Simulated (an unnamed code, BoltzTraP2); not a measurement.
# CdGeS2 (invented, alpha-NaFeO2 type): band edges, effective masses and transport, part 3 of 3

Wanted: the gap, valleys, effective masses and constant-relaxation-time transport of CdGeS2 (invented, alpha-NaFeO2 type).

unnamed code; DFT PBE, scalar-relativistic, plane waves, PAW.

So far, hole density-of-states mass at 300 K (m_e): step 9 (Boltzmann transport at constant relaxation time) 2.68.

## 10. BoltzTraP2

BoltzTraP2 reads the same dense bands, as an independent check.

This step: DFT PBE, scalar-relativistic, plane waves, PAW; rigid bands, constant relaxation time (BoltzTraP2 26.3.1).

The run is started by

```sh
$ btp2 -vv -n 2 interpolate -m 5 -e -0.1 -E 0.1 boltztrap.boltztrap
$ btp2 -vv -n 2 integrate interpolation.bt2 250:800:250
```

Numbers of over 12 decimals in the logs are rounded to 6 here.

Output:

```text
[... loader messages cut ...]
INFO    │ successfully loaded a VASP calculation
INFO    │ Fermi energy: 0.343623
INFO    │ Number of independent second-order linear response tensors: 2
INFO    │ Nvalence (before BANDANA) = 46.0
INFO    │ BANDANA output
INFO    │ 18 0.147624 0.267980 True
INFO    │ 19 0.173391 0.269279 True
INFO    │ 20 0.186595 0.280553 True
INFO    │ 21 0.230318 0.289221 True
INFO    │ 22 0.264316 0.333716 True
INFO    │ 23 0.353821 0.430495 True
INFO    │ 24 0.398409 0.481607 True
INFO    │ 25 0.421004 0.487589 True
INFO    │ Nvalence (after BANDANA chops off low and high lying bands) = 10.0
INFO    │ there are 580 irreducible k points in the input
INFO    │ 2900 irreducible k points have been requested
INFO    │ 12 unique rotations
INFO    │ 34800 total k points in the sphere
INFO    │ 3060 irreducible k points have been generated
INFO    │ the interpolation took 0.635 s
INFO    │ about to save the results to <dir>
INFO    │ saving the results took 0.0996 s
INFO    │ successfully loaded a BT2 calculation
INFO    │ Fermi energy: 0.343623
INFO    │ sucessfully loaded interpolation.bt2
INFO    │ rebuilding the bands took 0.726 s
INFO    │ computing the DOS took 0.303 s
INFO    │ smoothing the DOS took 0.000392 s
INFO    │ Temperatures: [250. 500. 750.]
INFO    │ Fermi level from DFT: 0.343623
INFO    │ Refined Fermi level: 0.343764
INFO    │ Intrinsic chemical potential for each T: [0.34376377 0.34376377 0.34563214]
INFO    │ Chemical potentials: [0.17009954 0.17049513 0.17089072 0.17128631 0.1716819  0.17207749
INFO    │  ...
INFO    │ computing the FD moments took 0.124 s
INFO    │ trace output file: interpolation.trace
INFO    │ conductivity/seebeck output file: interpolation.condtens
INFO    │ Hall coefficient output file: interpolation.halltens
INFO    │ JSON output file: interpolation.btj
```

It took 4 s on 2 threads of AMD EPYC 9R45, shared host; peak memory 0.97 GiB; 4.9 s of CPU time.

Resolved: 1.6 or more steps of the interpolation mesh to the thermal or Fermi wavevector, and some 400 points in the thermal shell; interpolated between the rows of .condtens and .halltens to the stated doping; y agrees with x. Transport, by row:

```tsv
T (K)	doping (cm^-3, + holes)	mu - E_VBM (eV)	S x (uV/K)	S z (uV/K)	sigma/tau x (1/(Ω m s))	sigma/tau z (1/(Ω m s))	kappa_e/tau x (W/(m K s))	kappa_e/tau z (W/(m K s))	R_H xyz, B along z (cm³/C)	resolved by the mesh
250	-1.00e21	0.8552	-27.4	-29.5	1.02e20	1.22e20	6.08e14	7.27e14	-0.00502	no
250	-3.00e20	0.6815	-58.9	-57.7	3.40e19	4.02e19	1.90e14	2.31e14	-0.0167	no
250	-1.00e20	0.6005	-111.1	-108.8	1.18e19	1.41e19	6.00e13	7.41e13	-0.05	no
250	-3.00e19	0.551	-192.6	-190.9	3.51e18	4.32e18	1.79e13	2.10e13	-0.168	no
250	-1.00e19	0.5201	-275.7	-277.8	1.20e18	1.45e18	5.95e12	6.83e12	-0.494	no
250	-1.00e18	0.4672	-469	-471.8	1.22e17	1.46e17	5.86e11	6.78e11	-4.88	no
250	1.00e18	0.0946	607.6	607.2	8.19e16	5.68e16	3.86e11	2.72e11	2.46	no
250	1.00e19	0.0443	410.4	410.1	8.17e17	5.67e17	3.87e12	2.73e12	0.246	no
250	3.00e19	0.0191	318	318	2.44e18	1.69e18	1.16e13	8.16e12	0.0822	no
250	1.00e20	-0.012	221.2	221.8	8.03e18	5.56e18	3.88e13	2.72e13	0.0248	no
250	3.00e20	-0.0492	141.6	142.3	2.34e19	1.62e19	1.19e14	8.38e13	0.00834	no
250	1.00e21	-0.1159	77.3	79.7	7.31e19	5.12e19	4.10e14	2.92e14	0.00249	no
500	-1.00e21	0.8478	-58.7	-57.4	1.01e20	1.20e20	1.22e15	1.42e15	-0.00511	yes
500	-3.00e20	0.6711	-107.5	-107.8	3.30e19	3.94e19	3.51e14	4.20e14	-0.0168	no
500	-1.00e20	0.5792	-181	-180.1	1.14e19	1.37e19	1.11e14	1.34e14	-0.0503	no
500	-3.00e19	0.5103	-275.8	-274.6	3.46e18	4.16e18	3.26e13	3.91e13	-0.168	no
500	-1.00e19	0.458	-366.8	-366	1.16e18	1.40e18	1.13e13	1.33e13	-0.501	no
500	-1.00e18	0.3592	-501.1	-523.8	1.29e17	1.52e17	6.43e12	5.15e12	-4.29	no
500	1.00e18	0.2379	567.3	490.2	8.86e16	6.59e16	8.42e12	9.28e12	1.35	yes
500	1.00e19	0.141	502.3	503.9	7.60e17	5.32e17	7.55e12	5.91e12	0.244	yes
500	3.00e19	0.0927	409.8	412.5	2.27e18	1.59e18	2.02e13	1.48e13	0.0819	yes
500	1.00e20	0.0375	308.3	311.3	7.53e18	5.28e18	6.66e13	4.84e13	0.0245	yes
500	3.00e20	-0.0193	219.3	222.6	2.22e19	1.56e19	2.00e14	1.45e14	0.00815	yes
500	1.00e21	-0.1017	131	135.1	7.10e19	5.06e19	6.63e14	4.83e14	0.00237	yes
750	-1.00e21	0.8354	-88.8	-84.9	9.99e19	1.18e20	1.78e15	2.01e15	-0.00515	yes
750	-3.00e20	0.6521	-150.1	-149.2	3.22e19	3.85e19	5.13e14	5.97e14	-0.0169	yes
750	-1.00e20	0.5448	-229.6	-229	1.11e19	1.32e19	1.72e14	1.99e14	-0.0505	yes
750	-3.00e19	0.4544	-316.5	-319.8	3.44e18	4.10e18	8.15e13	8.12e13	-0.162	yes
750	-1.00e19	0.3867	-332	-361.6	1.36e18	1.59e18	1.04e14	8.49e13	-0.377	yes
750	-1.00e18	0.3264	-126.2	-239.3	7.51e17	7.84e17	1.67e14	1.40e14	-0.44	no
750	1.00e18	0.3076	2.4	-135.6	7.03e17	6.87e17	1.77e14	1.57e14	-0.329	no
750	1.00e19	0.2467	362.9	274	9.67e17	7.62e17	1.34e14	1.43e14	0.0525	yes
750	3.00e19	0.1821	427.4	412.9	2.24e18	1.62e18	7.89e13	8.20e13	0.0668	yes
750	1.00e20	0.1026	351.7	354.1	7.17e18	5.12e18	1.00e14	8.13e13	0.0231	yes
750	3.00e20	0.024	261.8	265.9	2.12e19	1.52e19	2.57e14	1.91e14	0.00771	yes
750	1.00e21	-0.0802	165	169.4	6.84e19	4.96e19	8.39e14	6.20e14	0.00222	yes
```

## 11. Results

| Property | Result |
| --- | --- |
| gap | 0.527 eV, indirect |
| valence-band maximum | Γ–S0 at 0.60 |
| conduction-band minimum | k = (0.26, 0.5, 0.74) |
| electron masses (mₑ) | 0.16, 0.193, 0.349 |
| electron valleys | 6 |
| hole masses (mₑ) | 0.142, 0.62, 1.52 |
| hole valleys | 6 |
| Seebeck coefficient at 300 K, n-type 1e19 cm⁻³ (x, y, z) | -303, -303, -301 µV/K |
| Seebeck coefficient at 300 K, p-type 1e19 cm⁻³ (x, y, z) | 436, 436, 437 µV/K |

What this shows: CdGeS2 (invented, alpha-NaFeO2 type) has an indirect gap of 0.53 eV at this level, from Γ–S0 at 0.60 to k = (0.26, 0.5, 0.74), with conductivity masses of 0.21 mₑ (from the curvature) for electrons and 0.32 mₑ for holes. The conduction valley is anisotropic: its heaviest mass is 2.2 times its lightest. A second conduction valley lies only 0.012 eV higher, about kT at 300 K or less and within the error of the functional, so it shares the electrons and the place of the minimum is not settled. At 1e20 cm⁻³ and 300 K the power factor over τ is larger for holes, by a factor of 2.2; equal relaxation times are assumed, which favours heavy bands. At low doping and high temperature, carriers excited across this gap cut the Seebeck coefficient and raise the Lorenz number. Between 1e17 and 1e18 cm⁻³ the Seebeck coefficient of holes falls by 197 µV/K, the (k/e) ln 10 = 198 µV/K a decade of a non-degenerate gas. Semilocal functionals usually give gaps that are too small, and light masses that are too light along with them. Spin–orbit coupling is left out, which can shift and split bands of the heavier elements. The structure was built on a prototype and is not known to exist; its stability against other structures was not tested. A zone-centre mode is imaginary: this structure is unstable and would distort.

[Launcher and loader lines and one remark on files are left out of these logs.]

[Logs are printed without paths, hosts, clocks, repeated set-up lines and the standing remarks that a program may print on its own settings, such as how far it seeks lower states.]

[Hosts, paths, dates, database ids (printed as entryN), source tags and the programs' standing remarks are cut or masked in the printed files.]
